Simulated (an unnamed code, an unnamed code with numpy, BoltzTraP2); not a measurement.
# Band extrema and thermoelectric coefficients of LiLuS2 (invented, CuAu-ordered zincblende type), part 3 of 4

Aim: where do the bands of LiLuS2 (invented, CuAu-ordered zincblende type) have their extrema, how heavy are electrons and holes, and what Seebeck coefficient follows?

unnamed code; DFT PBEsol, scalar-relativistic, plane waves, PAW.

So far, gap on the ground-state mesh (eV): step 2 (a first look on a coarse mesh) 3.08; step 3 (rough relaxation) 3.16; step 4 (relaxing the structure) 3.17; step 5 (tighter thresholds) 3.17. The relaxed cell has a = 4.158, c = 5.472 Å (conventional setting).

### Step 8. Locating the extrema

input.yaml

```yaml
crystal:
  lattice:
    - [4.1582338794, 0.0, 0.0]
    - [0.0, 4.1582338794, 0.0]
    - [0.0, 0.0, 5.4717907315]
  atoms:
    - { symbol: Li, position: [0.0, 0.0, 0.0] }
    - { symbol: Lu, position: [0.5, 0.5, 0.5] }
    - { symbol: S, position: [0.0, 0.5, 0.2371314597] }
    - { symbol: S, position: [0.5, 0.0, 0.7628685403] }
kpoints:
  mp_grid: { grid: [6, 6, 4] }
hamiltonian:
  xc: pbesol
scf:
  occupations: { method: gaussian, width: 0.01 }
  n_extra_bands: 10
output:
  eigenvalues: true
  eigenstates:
    kpoints:
      - [0.375, -0.5, 0.0]
      - [0.386904762, -0.5, 0.0]
      - [0.375, -0.488095238, 0.0]
      - [0.375, -0.5, 0.015665393]
      - [0.383417938, -0.491582062, 0.0]
      - [0.383417938, -0.508417938, 0.0]
      - [0.383417938, -0.5, 0.011077105]
      - [0.383417938, -0.5, -0.011077105]
      [... 30 more points cut here ...]
checkpoint:
  read: start.run
  write: ck
  compress: false
  write_wavefunctions: false
  write_every: 100000
```

Command:

```console
$ dft run input.yaml --threads 2 --pin off --max-ram 5120MiB --backend cpu --events-out ev --progress --plain --runs-dir out
```

Numbers of over 12 decimals in the logs are rounded to 6 here.

The log of the run:

```text
[...]
Crystal: 4 atoms, lattice volume = 94.612 Å³
Basis set: ecut = 420 eV, 1827 PW (Γ)
Bands: 30, of which v1, the nominal top of the filled ones, is band 20 counted from 1 (19 counted from 0)
Symmetry: 8 space group operations
[...]
k-points: 30 of 144 (time reversal used)
[...]
--- Band table (eV; the first three rows and the last of 30) ---
  k-point 0: bands = [... 16 lower, 3.5309, 3.9819, 4.2184, 4.2184, 8.1838, 8.3195, 9.0181, 9.6638, ... 6 higher]
  k-point 1: bands = [... 16 lower, 3.3793, 3.5807, 4.4027, 4.4027, 8.1972, 9.3240, 9.4188, 9.6891, ... 6 higher]
  k-point 2: bands = [... 16 lower, 3.2689, 3.2689, 4.5468, 4.5468, 8.5169, 9.7150, 9.9858, 10.1288, ... 6 higher]
  k-point 29: bands = [... 16 lower, 3.1822, 3.5464, 3.8492, 3.8492, 8.2900, 8.2900, 9.7066, 10.0688, ... 6 higher]
[key lines of the parts left out:]
SCF converged after 2 iterations
Free energy (F): -16590.741570 eV
Fermi energy:    6.146916 eV
```

Elapsed: 6.9 s, on 2 threads of Arm Neoverse V2, shared host; peak memory 0.35 GiB; 13 s of CPU time.

### Step 9. Effective masses

Central differences along 13 directions give the curvature at each extremum. Two step lengths are used, which the caption names.

input.yaml, the sections that differ from step 8:

```yaml
output:
  eigenvalues: true
  eigenstates:
    kpoints:
      - [0.392857143, -0.5, 0.0]
      - [0.398151571, -0.5, 0.0]
      - [0.392857143, -0.494705572, 0.0]
      - [0.392857143, -0.5, 0.0069669]
      - [0.396600869, -0.496256274, 0.0]
      - [0.396600869, -0.503743726, 0.0]
      - [0.396600869, -0.5, 0.004926342]
      - [0.396600869, -0.5, -0.004926342]
      [... 204 more points cut here ...]
# crystal, kpoints, hamiltonian, scf, checkpoint: as in step 8
```

The log of the run:

```text
[...]
Crystal: 4 atoms, lattice volume = 94.612 Å³
Basis set: ecut = 420 eV, 1827 PW (Γ)
Bands: 30, of which v1, the nominal top of the filled ones, is band 20 counted from 1 (19 counted from 0)
Symmetry: 8 space group operations
[...]
k-points: 30 of 144 (time reversal used)
[...]
SCF iter   2: F=-16590.741570 eV  HF=-16590.741570 eV  |F-HF|=7.28e-11  |Δ(HF+E_count)|=   2.04e-7  Δρ=5.87e-7  dr2=2.24e-10  ethr=1.64e-12  ⟨swp⟩=8.5  Hψ=5159  notcnv=0
SCF 1 converged in 2 iterations: F = -16590.741570 eV  dr2 = 2.24e-10
[...]
SCF converged after 2 iterations
Free energy (F): -16590.741570 eV
[...]
Internal energy: -16590.741570 eV  (E = F + TS)
E sigma→0 (E₀):  -16590.741570 eV
Fermi energy:    6.146916 eV
[...]
--- Band table (eV; the first three rows and the last of 30) ---
  k-point 0: bands = [... 16 lower, 3.5309, 3.9819, 4.2184, 4.2184, 8.1838, 8.3195, 9.0181, 9.6638, ... 6 higher]
  k-point 1: bands = [... 16 lower, 3.3793, 3.5807, 4.4027, 4.4027, 8.1972, 9.3240, 9.4188, 9.6891, ... 6 higher]
  k-point 2: bands = [... 16 lower, 3.2689, 3.2689, 4.5468, 4.5468, 8.5169, 9.7150, 9.9858, 10.1288, ... 6 higher]
  k-point 29: bands = [... 16 lower, 3.1822, 3.5464, 3.8492, 3.8492, 8.2900, 8.2900, 9.7066, 10.0688, ... 6 higher]
```

It took 23 s on 2 threads; peak memory 0.53 GiB; 46 s of CPU time.

Numbers from this step:

| Quantity | Value |
| --- | --- |
| gap | 3.140 eV |
| least direct gap at the extrema | 3.501 eV |

Principal masses from central differences at 0.008 and 0.03 1/Å; none where several bands meet, where no mass tensor could be fitted or where the gap at the point is too small for a parabola. Band extrema:

| band | point | k1 | k2 | k3 | valleys in the zone | degeneracy | E - E_VBM (eV) | direct gap there (eV) | m1 (m_e) | m2 (m_e) | m3 (m_e) | DOS mass of one valley (m_e) | conductivity mass (m_e) | non-parabolicity (1/eV) |
| --- | --- | --- | --- | --- | --- | --- | --- | --- | --- | --- | --- | --- | --- | --- |
| conduction | (0.39,-0.5,0) | 0.3929 | -0.5 | 0 | 4 | 1 | 3.14 | 3.501 | 0.767 | 0.884 | 1.18 | 0.927 | 0.913 | - |
| conduction | Γ-Z 0.25 | 0 | 0 | 0.1249 | 2 | 1 | 3.528 | 3.809 | 0.501 | 0.501 | 0.611 | 0.535 | 0.533 | - |
| valence | R | 0 | -0.5 | -0.5 | 2 | 1 | 0 | 4.638 | 1.02 | 1.17 | 2.17 | 1.37 | 1.31 | - |
| valence | Z | 0 | 0 | -0.5 | 1 | 2 | -0.0132 | 3.97 | - | - | - | - | - | - |

Cartesian directions of the cell. Directional masses, by row:

| band | point | branch from the edge | offset from the edge (eV) | m along 100 (m_e) | m along 010 (m_e) | m along 001 (m_e) | m along 110 (m_e) | m along 101 (m_e) | m along 011 (m_e) | m along 111 (m_e) |
| --- | --- | --- | --- | --- | --- | --- | --- | --- | --- | --- |
| conduction | (0.39,-0.5,0) | 1 | 0 | 0.886 | 1.18 | 0.768 | 1.01 | 0.821 | 0.928 | 0.912 |
| conduction | Γ-Z 0.25 | 1 | 0 | 0.501 | 0.501 | 0.612 | 0.501 | 0.55 | 0.55 | 0.533 |
| valence | R | 1 | 0 | 2.16 | 1.02 | 1.17 | 1.39 | 1.52 | 1.09 | 1.31 |
| valence | Z | 1 | 0 | 3.23 | 3.23 | 1.92 | 4.05 | 2.41 | 2.41 | 2.95 |
| valence | Z | 2 | 0 | 0.885 | 0.885 | 1.92 | 0.837 | 1.21 | 1.21 | 1.03 |

The refined gap is 3.140 eV, 33 meV under the value on the ground-state mesh, which misses an extremum. Spin–orbit coupling is left out, and with these heavy atoms it can move the edges and change the masses.

### Step 10. Transport from the interpolated bands

Boltzmann transport with one relaxation time: doping only moves the chemical potential, and τ drops out of the Seebeck and Hall coefficients.

This step: DFT PBEsol, scalar-relativistic, plane waves, PAW (unnamed code with numpy post-processing).

This step gave:

```yaml
hole_density_of_states_mass_at_300_k: 3.89 m_e, all valleys
electron_density_of_states_mass_at_300_k: 2.52 m_e, all valleys; rough where light
gap_used: 3.140 eV
```

Rigid bands, constant relaxation time; rows that the mesh does not resolve are left out; y agrees with x. Transport, by row, the first 40 of 48 rows:

| T (K) | doping (cm^-3, + holes) | mu - E_VBM (eV) | S x (uV/K) | S z (uV/K) | sigma/tau x (1/(Ω m s)) | sigma/tau z (1/(Ω m s)) | kappa_e/tau x (W/(m K s)) | kappa_e/tau z (W/(m K s)) | S² sigma/tau x (W/(m K² s)) | S² sigma/tau z (W/(m K² s)) | R_H, B along z (cm³/C) | Lorenz number (1e-8 V²/K²) | conductivity mass (m_e) | minority/majority carriers | mean S with tau ~ 1/DOS (uV/K) |
| --- | --- | --- | --- | --- | --- | --- | --- | --- | --- | --- | --- | --- | --- | --- | --- |
| 300 | -1.00e21 | 3.307 | -64.5 | -48.8 | 2.20e19 | 3.12e19 | 1.49e14 | 2.10e14 | 9.15e10 | 7.43e10 | -0.00619 | 2.25 | 1.12 | 5.40e-57 | -44.8 |
| 300 | -3.00e20 | 3.198 | -142.8 | -119.4 | 5.21e18 | 9.93e18 | 3.28e13 | 5.56e13 | 1.06e11 | 1.42e11 | -0.0242 | 1.98 | 1.25 | 1.20e-54 | -118.4 |
| 300 | -1.00e20 | 3.15 | -225.6 | -207 | 1.63e18 | 3.37e18 | 9.91e12 | 1.68e13 | 8.28e10 | 1.44e11 | -0.0766 | 1.84 | 1.28 | 2.40e-53 | -199.9 |
| 300 | -3.00e19 | 3.112 | -323.2 | -308.6 | 4.86e17 | 1.02e18 | 2.90e12 | 4.84e12 | 5.08e10 | 9.69e10 | -0.257 | 1.78 | 1.27 | 3.40e-52 | -296 |
| 300 | -1.00e19 | 3.082 | -415.9 | -402.6 | 1.62e17 | 3.40e17 | 9.59e11 | 1.59e12 | 2.81e10 | 5.51e10 | -0.773 | 1.76 | 1.27 | 3.30e-51 | -388 |
| 300 | -3.00e18 | 3.05 | -518.9 | -506.2 | 4.87e16 | 1.02e17 | 2.87e11 | 4.76e11 | 1.31e10 | 2.62e10 | -2.58 | 1.75 | 1.27 | 3.70e-50 | -490.7 |
| 300 | -1.00e18 | 3.021 | -613.4 | -600.8 | 1.62e16 | 3.40e16 | 9.56e10 | 1.59e11 | 6.11e9 | 1.23e10 | -7.73 | 1.75 | 1.27 | 3.40e-49 | -585.1 |
| 300 | -1.00e17 | 2.962 | -811.7 | -799.2 | 1.62e15 | 3.40e15 | 9.55e9 | 1.59e10 | 1.07e9 | 2.17e9 | -77.3 | 1.75 | 1.27 | 3.40e-47 | -783.4 |
| 300 | 1.00e17 | 0.1955 | 881.8 | 882.3 | 1.43e15 | 1.64e15 | 7.66e9 | 9.17e9 | 1.11e9 | 1.28e9 | 71.6 | 1.81 | 1.88 | 3.40e-47 | 811 |
| 300 | 1.00e18 | 0.136 | 683.4 | 683.9 | 1.43e16 | 1.64e16 | 7.66e10 | 9.17e10 | 6.69e9 | 7.69e9 | 7.16 | 1.81 | 1.88 | 3.40e-49 | 612.7 |
| 300 | 3.00e18 | 0.1075 | 588.8 | 589.3 | 4.29e16 | 4.93e16 | 2.30e11 | 2.75e11 | 1.49e10 | 1.71e10 | 2.39 | 1.81 | 1.88 | 3.80e-50 | 518.3 |
| 300 | 1.00e19 | 0.0761 | 485.4 | 486 | 1.43e17 | 1.64e17 | 7.65e11 | 9.16e11 | 3.37e10 | 3.88e10 | 0.716 | 1.81 | 1.88 | 3.30e-51 | 415.3 |
| 300 | 3.00e19 | 0.047 | 391.7 | 392.4 | 4.28e17 | 4.90e17 | 2.29e12 | 2.74e12 | 6.56e10 | 7.55e10 | 0.239 | 1.82 | 1.88 | 3.60e-52 | 322.9 |
| 300 | 1.00e20 | 0.0135 | 291.1 | 292.2 | 1.41e18 | 1.62e18 | 7.60e12 | 9.10e12 | 1.19e11 | 1.38e11 | 0.0722 | 1.83 | 1.91 | 3.00e-53 | 226 |
| 300 | 3.00e20 | -0.0214 | 204.2 | 206.1 | 4.11e18 | 4.71e18 | 2.26e13 | 2.71e13 | 1.71e11 | 2.00e11 | 0.0244 | 1.86 | 1.96 | 2.60e-54 | 146.2 |
| 300 | 1.00e21 | -0.0728 | 120.5 | 124.5 | 1.27e19 | 1.46e19 | 7.31e13 | 8.87e13 | 1.84e11 | 2.26e11 | 0.00746 | 1.96 | 2.12 | 1.10e-55 | 72.4 |
| 600 | -1.00e21 | 3.298 | -115.6 | -91.2 | 2.25e19 | 3.02e19 | 2.85e14 | 3.52e14 | 3.00e11 | 2.51e11 | -0.00605 | 2.05 | 1.13 | 1.40e-28 | -81.6 |
| 600 | -3.00e20 | 3.174 | -210 | -181 | 5.93e18 | 9.57e18 | 6.95e13 | 9.63e13 | 2.62e11 | 3.14e11 | -0.0221 | 1.83 | 1.18 | 5.30e-27 | -175.3 |
| 600 | -1.00e20 | 3.1 | -302 | -272.8 | 1.89e18 | 3.24e18 | 2.17e13 | 3.06e13 | 1.73e11 | 2.41e11 | -0.0687 | 1.76 | 1.2 | 6.60e-26 | -266.7 |
| 600 | -3.00e19 | 3.032 | -404.7 | -375.7 | 5.59e17 | 9.75e17 | 6.37e12 | 9.00e12 | 9.16e10 | 1.38e11 | -0.231 | 1.73 | 1.21 | 8.20e-25 | -369 |
| 600 | -1.00e19 | 2.974 | -499 | -470.2 | 1.86e17 | 3.26e17 | 2.11e12 | 2.98e12 | 4.62e10 | 7.20e10 | -0.697 | 1.72 | 1.21 | 7.60e-24 | -463.2 |
| 600 | -3.00e18 | 2.911 | -602.6 | -573.9 | 5.56e16 | 9.77e16 | 6.32e11 | 8.93e11 | 2.02e10 | 3.22e10 | -2.32 | 1.72 | 1.21 | 8.50e-23 | -566.8 |
| 600 | -1.00e18 | 2.854 | -697.3 | -668.5 | 1.85e16 | 3.26e16 | 2.10e11 | 2.97e11 | 9.01e9 | 1.46e10 | -6.98 | 1.72 | 1.21 | 7.70e-22 | -661.4 |
| 600 | -1.00e17 | 2.735 | -895.7 | -866.9 | 1.85e15 | 3.26e15 | 2.10e10 | 2.97e10 | 1.49e9 | 2.45e9 | -69.8 | 1.72 | 1.21 | 7.70e-20 | -859.8 |
| 600 | 1.00e17 | 0.4593 | 976.4 | 977.6 | 1.13e15 | 1.32e15 | 1.05e10 | 1.13e10 | 1.08e9 | 1.26e9 | 78.6 | 1.5 | 2.36 | 7.70e-20 | 910.7 |
| 600 | 1.00e18 | 0.3403 | 778 | 779.2 | 1.13e16 | 1.32e16 | 1.05e11 | 1.13e11 | 6.84e9 | 8.02e9 | 7.86 | 1.5 | 2.36 | 7.70e-22 | 712.3 |
| 600 | 3.00e18 | 0.2834 | 683.4 | 684.5 | 3.39e16 | 3.96e16 | 3.15e11 | 3.39e11 | 1.58e10 | 1.86e10 | 2.62 | 1.5 | 2.36 | 8.60e-23 | 617.6 |
| 600 | 1.00e19 | 0.221 | 579.7 | 580.9 | 1.13e17 | 1.32e17 | 1.05e12 | 1.13e12 | 3.79e10 | 4.46e10 | 0.786 | 1.5 | 2.36 | 7.70e-24 | 514 |
| 600 | 3.00e19 | 0.1639 | 485.3 | 486.4 | 3.38e17 | 3.95e17 | 3.15e12 | 3.38e12 | 7.96e10 | 9.36e10 | 0.262 | 1.51 | 2.37 | 8.50e-25 | 419.8 |
| 600 | 1.00e20 | 0.1003 | 382.4 | 383.5 | 1.12e18 | 1.31e18 | 1.05e13 | 1.12e13 | 1.64e11 | 1.93e11 | 0.0788 | 1.51 | 2.38 | 7.40e-26 | 317.4 |
| 600 | 3.00e20 | 0.0398 | 290.2 | 291.2 | 3.29e18 | 3.86e18 | 3.11e13 | 3.31e13 | 2.77e11 | 3.28e11 | 0.0264 | 1.52 | 2.43 | 7.70e-27 | 226.4 |
| 600 | 1.00e21 | -0.0346 | 194.3 | 194.4 | 1.03e19 | 1.22e19 | 1.01e14 | 1.04e14 | 3.89e11 | 4.60e11 | 0.00802 | 1.56 | 2.58 | 5.50e-28 | 132.8 |
| 900 | -1.00e21 | 3.28 | -156 | -124.2 | 2.30e19 | 2.86e19 | 4.30e14 | 4.51e14 | 5.59e11 | 4.41e11 | -0.00589 | 1.96 | 1.14 | 6.90e-19 | -108.6 |
| 900 | -3.00e20 | 3.134 | -253.4 | -219.7 | 6.39e18 | 9.09e18 | 1.12e14 | 1.29e14 | 4.10e11 | 4.39e11 | -0.0209 | 1.8 | 1.16 | 1.50e-17 | -208.2 |
| 900 | -1.00e20 | 3.034 | -346.7 | -312.5 | 2.07e18 | 3.08e18 | 3.58e13 | 4.18e13 | 2.49e11 | 3.00e11 | -0.064 | 1.75 | 1.17 | 1.60e-16 | -301.8 |
| 900 | -3.00e19 | 2.935 | -450 | -415.7 | 6.16e17 | 9.27e17 | 1.06e13 | 1.24e13 | 1.25e11 | 1.60e11 | -0.215 | 1.73 | 1.17 | 1.90e-15 | -405.1 |
| 900 | -1.00e19 | 2.849 | -544.6 | -510.2 | 2.05e17 | 3.10e17 | 3.51e12 | 4.12e12 | 6.07e10 | 8.06e10 | -0.646 | 1.72 | 1.18 | 1.80e-14 | -499.6 |
| 900 | -3.00e18 | 2.755 | -648.3 | -613.9 | 6.14e16 | 9.29e16 | 1.05e12 | 1.24e12 | 2.58e10 | 3.50e10 | -2.15 | 1.72 | 1.18 | 2.00e-13 | -603.3 |
| 900 | -1.00e18 | 2.67 | -742.9 | -708.6 | 2.04e16 | 3.10e16 | 3.50e11 | 4.12e11 | 1.13e10 | 1.56e10 | -6.47 | 1.72 | 1.18 | 1.80e-12 | -698 |
| 900 | -1.00e17 | 2.491 | -941.3 | -907 | 2.04e15 | 3.10e15 | 3.50e10 | 4.12e10 | 1.81e9 | 2.55e9 | -64.7 | 1.72 | 1.18 | 1.80e-10 | -896.4 |

Mean of the diagonal. Table of Seebeck coefficient by p-type doping:

| p-type doping (cm^-3) | 300 K (μV/K) | 600 K (μV/K) | 900 K (μV/K) |
| --- | --- | --- | --- |
| 1.0e17 | 882 | 977 | 1028 |
| 1.0e18 | 684 | 778 | 829 |
| 3.0e18 | 589 | 684 | 734 |
| 1.0e19 | 486 | 580 | 631 |
| 3.0e19 | 392 | 486 | 536 |
| 1.0e20 | 292 | 383 | 433 |
| 3.0e20 | 205 | 291 | 339 |
| 1.0e21 | 122 | 194 | 239 |

The density of states has structure finer than the step of the table below, so its rows give means over 0.25 eV, whole bins alone (the curve runs from -1.5 to 4.62 eV). Peaks (eV: height): -1.260: 6.95, -0.780: 10.7, -0.580: 8.43, -0.300: 11.7, 4.020: 3.67.

Table of density of states by energy, zero at the valence-band maximum; means over each step:

energy (eV), density of states (states/eV/cell) and a bar:
```
    -1.25        5.3 ######################
    -1.00        4.7 ###################
    -0.75        6.7 ###########################
    -0.50        7.3 ##############################
    -0.25        7.1 #############################
     0.00        0.8 ###
     0.25        0.0 
     0.50        0.0 
     0.75        0.0 
     1.00        0.0 
     1.25        0.0 
     1.50        0.0 
     1.75        0.0 
     2.00        0.0 
     2.25        0.0 
     2.50        0.0 
     2.75        0.0 
     3.00        0.0 
     3.25        0.6 ##
     3.50        1.1 ####
     3.75        2.1 #########
     4.00        3.3 ##############
     4.25        3.5 ##############
```

Settings: bands on 14×14×10 points, 1389 star functions (5 a point), sums on 77×77×60; no shift of the gap.

The thermal density-of-states mass of electrons, 2.5 mₑ, agrees with 2.3 mₑ from the curvature and the valley count.

(Part 3 of 4 ends here.)

[Launcher and loader lines and one remark on files are left out of these logs.]

[Logs are printed without paths, hosts, clocks, repeated set-up lines and the standing remarks that a program may print on its own settings, such as how far it seeks lower states.]

[Hosts, paths, dates, database ids (printed as entryN), source tags and the programs' standing remarks are cut or masked in the printed files.]
